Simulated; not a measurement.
# Scatterers in a linear Bi chain, part 2 of 6

Which defect blocks the current most, and in which spin?

DFT PBE, plane waves, PAW; relaxation of a chain's period (the session's first sound run).

So far. Step 2 (The relaxed wire): The cell's length comes to 2.855 Å with no moment.

## (3) The wire at its relaxed period

This step: DFT PBE, plane waves, PAW; channels and complex bands of a perfect chain.

At the relaxed period the Bloch states of the perfect chain are found at each energy: those that move forward count the open channels, and those that decay describe how a disturbance dies away inside the wire itself. An energy step of 0.035 eV is under the 0.039 eV that the program asks for its thermal average at 300 K.

input.yaml reads:

```yaml
crystal:
  lattice:
    - [7.5, 0.0, 0.0]
    - [0.0, 7.5, 0.0]
    - [0.0, 0.0, 2.8550739592]
  atoms:
    - { symbol: Bi, position: [0.5, 0.5, 0.0] }
kpoints:
  mp_grid: { grid: [1, 1, 29] }
scf:
  occupations: { method: fermi_dirac, width: 0.05 }
hamiltonian:
  xc: pbe
output:
  transmission:
    e_range: [-2, 2]
    de: 0.035
    kmesh: [1, 1]
    reduced_basis: true
    leads: [[0, 0]]
```

On the command line:

```sh
dft run input.yaml --threads 4 --pin off --max-ram 8192MiB --backend cpu --events-out ev --progress --plain --runs-dir out
```

Numbers of over 12 decimals in the logs are rounded to 6 here.

Output:

```text
[...]
Crystal: 1 atoms, lattice volume = 160.598 Å³
Basis set: ecut = 420 eV, 3145 PW (Γ)
Bands: 12, of which v1, the nominal top of the filled ones, is band 8 counted from 1 (7 counted from 0)
Symmetry: 16 space group operations
[...]
k-points: 15 of 29
[...]
SCF iter   1: F=—  HF=-12395.375920 eV  |F-HF|=—  |Δ(HF+E_count)|=         —  Δρ=1.55e-3  dr2=7.25e-3  ethr=1.77e-3  ⟨swp⟩=6.2  Hψ=1237  notcnv=0
[...]
SCF iter   6: F=-12395.375206 eV  HF=-12395.375206 eV  |F-HF|=3.46e-9  |Δ(HF+E_count)|=   1.38e-7  Δρ=2.08e-6  dr2=2.40e-8  ethr=6.67e-10  ⟨swp⟩=3.6  Hψ=734  notcnv=0
SCF 1 converged in 6 iterations: F = -12395.375206 eV  dr2 = 2.40e-8
[...]
transmission: 4 of 24 steps passed
transmission: 8 of 24 steps passed
[...]
transmission: 24 of 24 steps passed
SCF converged after 6 iterations
Free energy (F): -12395.375206 eV
[...]
Internal energy: -12395.361238 eV  (E = F + TS)
E sigma→0 (E₀):  -12395.368222 eV
Entropy (-TS):   -0.013968 eV (-13.968 meV/atom)
Fermi energy:    -1.424776 eV
[...]
--- Band table (eV; the first three rows and the last of 15) ---
  k-point 0: bands = [... 4 lower, -23.7663, -13.1295, -2.9472, -2.9472, 1.4988, 3.0381, 4.4087, 4.8941]
  k-point 1: bands = [... 4 lower, -23.7702, -13.1077, -2.9217, -2.9217, 1.5199, 3.0594, 4.4292, 4.9164]
  k-point 2: bands = [... 4 lower, -23.7816, -13.0421, -2.8454, -2.8454, 1.5834, 3.1232, 4.4906, 4.9832]
  k-point 14: bands = [... 4 lower, -23.5716, -9.4396, -5.1133, 0.4464, 0.4464, 4.9903, 4.9903, 5.7283]
--- Transmission ---
  basis      : 497 plane waves across, 4 finite elements along
  points     : 1, standing for a mesh of 1 x 1
  filling    : by the input's occupations and mesh, since the crystals that have channels conduct as metals do. If one of these is a semiconductor, that mesh has misplaced its level
  energies   : 115 from -2.000000 to 1.990000 eV about the Fermi level, 0.035000 eV apart; the leads are filled to 0.000000 eV, and channels, transmission and decay are at -0.005000 eV
  crystal 0  : Bi1, at the sites [0, 0], period 2.8551 Å: whole cells are its period
    offset         : up to 0.0000 Å between an atom of the period and one for which it stands
    filled         : 27.0 meV under the level at which it is neutral
    channels       : 3.000000e0 a spin
    conductance    : 4.1323e14 S/m² at 300 K; may be off by some 0.0 % by where its bands' edges are placed, 0.0 % from the distance to neutral
```

It took 8.9 s on 4 threads of Arm Neoverse V1, shared host; peak memory 0.43 GiB.

Numbers from this step:

```yaml
energy_at_zero_smearing: -12395.3682 eV
channels_at_the_energy_nearest_the_fermi_level_one_spin: 3
conductance_of_the_lead_as_this_run_defines_it: 3.000 G₀
band_gap: 0 eV
```

The open channels of the lead, one spin by energy, zero at the Fermi level:

energy (eV), open channels of the lead, one spin and a bar from the least value:
```
   -2.000       1.00 
   -1.790       1.00 
   -1.615       1.00 
   -1.405       3.00 ##############################
   -1.195       3.00 ##############################
   -0.985       3.00 ##############################
   -0.810       3.00 ##############################
   -0.600       3.00 ##############################
   -0.390       3.00 ##############################
   -0.215       3.00 ##############################
   -0.005       3.00 ##############################
    0.205       3.00 ##############################
    0.415       3.00 ##############################
    0.590       3.00 ##############################
    0.800       3.00 ##############################
    1.010       3.00 ##############################
    1.185       3.00 ##############################
    1.395       3.00 ##############################
    1.605       3.00 ##############################
    1.815       3.00 ##############################
```

The slowest values at each energy, most degenerate partners merged, listed up to 1.5 1/Å. The Im kz of the slowest decaying states by energy, zero at the Fermi level:

```
energy (eV)  decay 1 (Å⁻¹)  decay 2 (Å⁻¹)  decay 3 (Å⁻¹)  decay 4 (Å⁻¹)
    -2.0000          0.325           1.16           1.32           1.40
    -1.7550          0.228           1.13           1.30           1.38
    -1.5100           1.10           1.27           1.37           1.44
    -1.2650           1.07           1.24           1.35           1.41
    -0.9850           1.03           1.21           1.32           1.38
    -0.7400          0.997           1.19           1.30           1.36
    -0.4950          0.963           1.16           1.28           1.33
    -0.2500          0.928           1.13           1.26           1.31
    -0.0050          0.891           1.10           1.24           1.28
     0.2400          0.853           1.07           1.21           1.25
     0.4850          0.813           1.04           1.19           1.23
     0.7650          0.765           1.00           1.16           1.19
     1.0100          0.720          0.967           1.14           1.16
     1.2550          0.672          0.932           1.11           1.13
     1.5000          0.621          0.895           1.09           1.10
     1.7450          0.565          0.858           1.06           1.07
```

By hand: the program gives 4.1323 × 10^14 S/m² over the cell's cross-section of 56.25 Å² = 5.625 × 10^-19 m², so one cell conducts 2.324 × 10^-4 S. Divided by G0 = 2e²/h = 7.748 × 10^-5 S this is 3.00 G0, a resistance of 4.30 kΩ.

At the computed energy nearest the Fermi level there are 3 channels a spin, and the thermal average gives 3.00 G₀.

## (4) Relaxing the junction, 13 atoms

This step: DFT PBE, plane waves, PAW; relaxation of a junction in a chain, ends held.

System of this step: linear Bi chain, N placed at the side, bridge site. The cell holds 13 atoms: 12 Bi and 1 N. Its edges and angles: a = 7.500 Å, b = 7.500 Å, c = 34.261 Å, α = 90.0°, β = 90.0°, γ = 90.0°. Regions: held atoms, 7 atoms (7 Bi); free atoms, 6 atoms (5 Bi and 1 N). Vacuum lies along a and b. The structure's axis is c.

6 atoms at the defect are free to relax, while 7 stay where the perfect chain has them, so that the ends still repeat as a lead.

input.yaml reads:

```yaml
crystal:
  lattice:
    - [7.5, 0.0, 0.0]
    - [0.0, 7.5, 0.0]
    - [0.0, 0.0, 34.2608875108]
  atoms:
    - { symbol: Bi, position: [0.5, 0.5, 0.0] }
    - { symbol: Bi, position: [0.5, 0.5, 0.083333333] }
    - { symbol: Bi, position: [0.5, 0.5, 0.166666667] }
    - { symbol: Bi, position: [0.5, 0.5, 0.25] }
    - { symbol: Bi, position: [0.5, 0.5, 0.333333333] }
    - { symbol: Bi, position: [0.5, 0.5, 0.416666667] }
    - { symbol: Bi, position: [0.5, 0.5, 0.5] }
    - { symbol: Bi, position: [0.5, 0.5, 0.583333333] }
    - { symbol: Bi, position: [0.5, 0.5, 0.666666667] }
    - { symbol: Bi, position: [0.5, 0.5, 0.75] }
    - { symbol: Bi, position: [0.5, 0.5, 0.833333333] }
    - { symbol: Bi, position: [0.5, 0.5, 0.916666667] }
    - { symbol: "N", position: [0.5, 0.715743615, 0.540174091], spin: 0.3 }
magnetization:
  spin_polarized: true
kpoints:
  mp_grid: { grid: [1, 1, 2] }
scf:
  occupations: { method: fermi_dirac, width: 0.05 }
hamiltonian:
  xc: pbe
relax:
  constraints: [{ sites: [0, 1, 2, 3, 9, 10, 11] }]
  f_tol: 0.03
  max_steps: 40
```

Output:

```text
Engine: dft, aarch64-unknown-linux-gnu
Pseudopotentials: kind: paw
Pseudopotential: Bi, paw, valence charge 15, recommended cutoff 420 eV (normal), Bi.paw
Pseudopotential: N, paw, valence charge 5, recommended cutoff 420 eV (normal), N.paw
Functional definition: PBE
  parameter kappa = 0.804
  parameter beta = 0.066725
  exchange = pbe_x(kappa = kappa, mu = beta*pi^2/3)
  correlation = pbe_c(beta = beta)
Crystal: 13 atoms, lattice volume = 1927.175 Å³
Basis set: ecut = 420 eV, 37683 PW (Γ), exchange–correlation on 108×108×480 points (8 copies of the dense FFT grid, shifted against one another)
Bands: 112, of which v1, the nominal top of the filled ones, is band 93 counted from 1 (92 counted from 0)
Symmetry: 2 space group operations
Space group: Pm (ITA 6), of the structure as read, at distance tolerance 1.2e-4 Å
Magnetic group: BNS 6.18 (UNI 25), of the structure as read, at distance tolerance 1.2e-4 Å
k-points: 2
Non-local potential: Bi, projectors of the file, l = 0: 2, l = 1: 2, l = 2: 2, l = 3: 2
Non-local potential: N, projectors of the file, l = 0: 2, l = 1: 2, l = 2: 1
PAW form: soft (Blöchl's): semilocal exchange-correlation on the pseudo side does not see the compensation charge
PAW one-centre angular grid: Bi, 590 points (default); XC on 64 Gauss nodes
PAW one-centre angular grid: N, 110 points (default); XC on 64 Gauss nodes
Initial density: superposition of atomic densities (neutral atoms: chi_scale 0, normalization atom)
Starting moments: Σ|m| = 0.3 μB on 1 of 13 sites
Initial wavefunctions: pseudopotential atomic-orbital guess
Functional: x = pbe(κ = 0.804, μ = 0.219515), c = pbe(β = 0.066725)
SCF iter   1: F=—  HF=-149129.947350 eV  |F-HF|=—  |Δ(HF+E_count)|=         —  Δρ=1.35e-2 (↑1.10e-2 ↓1.35e-2)  dr2=2.51e1  dr2_m=2.93e-2  M=0.076 μB ∫|m|=0.144 μB  β_m=0.30  ethr=3.10e-3  ⟨swp⟩=6.0  Hψ=1610  notcnv=0
preconditioner: auto → LDOS  [metal: Δε(μ)=0.022 eV  Ē_g=4.580 eV  σ=0.050 eV  W_gap=0.11  n_scr=184 (ndim 8)  ℏωp=5.7 eV  f_vac=0.611  D(μ)=11.89/eV (n_scr^D=38)]
spin=Collinear: LDOS preconditioning applied to the charge; magnetization (m = ρ↑ − ρ↓) channel mixes plain (no charge-response kernel on spin).
SCF iter   2: F=—  HF=-149127.664277 eV  |F-HF|=—  |Δ(HF+E_count)|=    2.28e0  Δρ=8.98e-3 (↑7.56e-3 ↓8.98e-3)  dr2=1.20e1  dr2_m=1.11e-2  M=0.090 μB ∫|m|=0.161 μB  β_m=0.30  ethr=3.10e-3  ⟨swp⟩=2.2  Hψ=630  notcnv=0  defer=28
SCF iter   3: F=—  HF=-149126.165490 eV  |F-HF|=—  |Δ(HF+E_count)|=    1.50e0  Δρ=4.66e-3 (↑4.66e-3 ↓3.83e-3)  dr2=3.65e0  dr2_m=3.97e-3  M=0.066 μB ∫|m|=0.160 μB  β_m=0.30  ethr=3.10e-3  ⟨swp⟩=3.2  Hψ=742  notcnv=0  defer=18
[...]
relax step  35: F+E_penalty+E_count = -149128.27591564 eV  Δ(F+E_penalty+E_count) = -3.902e-2 eV  max|allowed force component| = 1.414e-1 eV/Å  Δτ_max = 0.1949 Å  (17 SCF iters, accepted)
relax step  40: F+E_penalty+E_count = -149128.40383631 eV  Δ(F+E_penalty+E_count) = -1.842e-2 eV  max|allowed force component| = 1.505e-1 eV/Å  Δτ_max = 0.1959 Å  (35 SCF iters, accepted)
Step failed. What follows is not a result of the run: it is the report of the last solve that finished, which converged after 35 SCF iterations.
Magnetization: -0.0005 μB (92.4998 up, 92.5002 down)
Absolute magnetization: 0.0008 μB (∫|ρ↑−ρ↓|, with the PAW one-centre terms)
Spin contamination: 0.0000 ħ² per cell (⟨S²⟩ above its minimum at these occupations)
Per-site moments (μB) at R_I (Å): [(-2.7326973266329074e-5, 1.177718), (-2.854647377588737e-6, 1.177718), (-4.945946767592729e-6, 1.177718), (-1.5350357409732026e-5, 1.177718), (1.1599907688516238e-5, 1.235805), (-1.2774411556524324e-5, 1.233789), (-8.280212003489355e-7, 0.853847), (-8.363315309731183e-6, 0.817886), (-3.4214391802343487e-5, 1.121238), (1.124204888127435e-5, 1.121238), (-5.5749950867519736e-5, 1.177718), (1.672771818175002e-5, 1.177718), (-1.96593792671869e-5, 0.817886)]
Free energy (F): -149128.403836 eV
Harris-Foulkes:  -149128.403836 eV  (|F-HF|=5.24e-10)
Internal energy: -149128.296775 eV  (E = F + TS)
E sigma→0 (E₀):  -149128.350306 eV
Entropy (-TS):   -0.107061 eV (-8.235 meV/atom)
Fermi energy:    -1.139386 eV
--- Per-component energies (eV) ---
  E_band       = -3272.244080
  E_kinetic    = 3744.257971
  E_local      = -42194.710114  (includes V_loc(G=0)·N_el)
  E_nonlocal   = 6759.129188
  E_hartree    = 16825.751383
  E_xc         = -1855.124256
  E_vxc        = -1779.131492  (∫ρ·V_xc dr)
  E_paw        = -128086.686390  (= ΣΔE_a)
  E_vpaw       = -3453.286669  (= ΣTr[D̂ρ^β])
  E_aug_tail   = -0.005119  (compensation charges beyond the density's cutoff)
  E_ewald      = -4320.909438
  E_smearing   = -0.107061  (= −TS)
  E_closure    = -0.000000  (closes the sum)
  Σ components = -149128.403836   (vs F -149128.403836, Δ=0.00e0)
--- Forces (eV/Å), atoms counted from 1 ---
  atom   1  Bi     0.00000000    -0.13810586     0.00203904
  atom   2  Bi     0.00000000     0.11574085     0.23000259
  atom   3  Bi     0.00000000    -0.04010417    -0.44858375
  atom   4  Bi     0.00000000    -0.01516106     0.49499875
  atom   5  Bi     0.00000000    -0.00415548    -0.00458296
  atom   6  Bi     0.00000000     0.00069915    -0.00720484
  atom   7  Bi     0.00000000    -0.01197710    -0.00681551
  atom   8  Bi     0.00000000    -0.00651920    -0.01853100
  atom   9  Bi     0.00000000    -0.01874481     0.15052552
  atom  10  Bi     0.00000000     0.12027130    -1.09147470
  atom  11  Bi     0.00000000    -0.14131578     1.06876398
  atom  12  Bi     0.00000000     0.13140199    -0.37285897
  atom  13  N      0.00000000     0.00799962     0.00372659
  max |Σ_I F_I| component: 2.95e-5 eV/Å
End of that report.
Error: geometry relaxation did not converge after 40 steps: max|allowed force component| = 1.51e-1 eV/Å (threshold 3.0e-2). Raise `relax.max_steps` over both its present limit and 40, loosen `relax.f_tol`, or start from a geometry closer to equilibrium. Where this run's directory can be resumed (`checkpoint.write`), a resume goes on for up to `relax.max_steps` more
[key lines of the parts left out:]
The SCF converged. Along the directions that its mixing steps explored, a Ritz value of the dielectric operator 1 − χ₀K read negative at each of the l
```

Wall time 25 min (4 threads); peak memory 3.8 GiB.

No converged result was reached; the numbers in the log don't describe the system.

The program's message: “Error: geometry relaxation did not converge after 40 steps: max|allowed force component| = 1.51e-1 eV/Å (threshold 3.0e-2). Raise `relax.max_steps` over both its present limit and 40, loosen `relax.f_ …”

[end of part 2 of 6]

[Logs are printed without paths, hosts, clocks, repeated set-up lines and the standing remarks that a program may print on its own settings, such as how far it seeks lower states.]

[Hosts, paths, dates, database ids (printed as entryN), source tags and the programs' standing remarks are cut or masked in the printed files.]
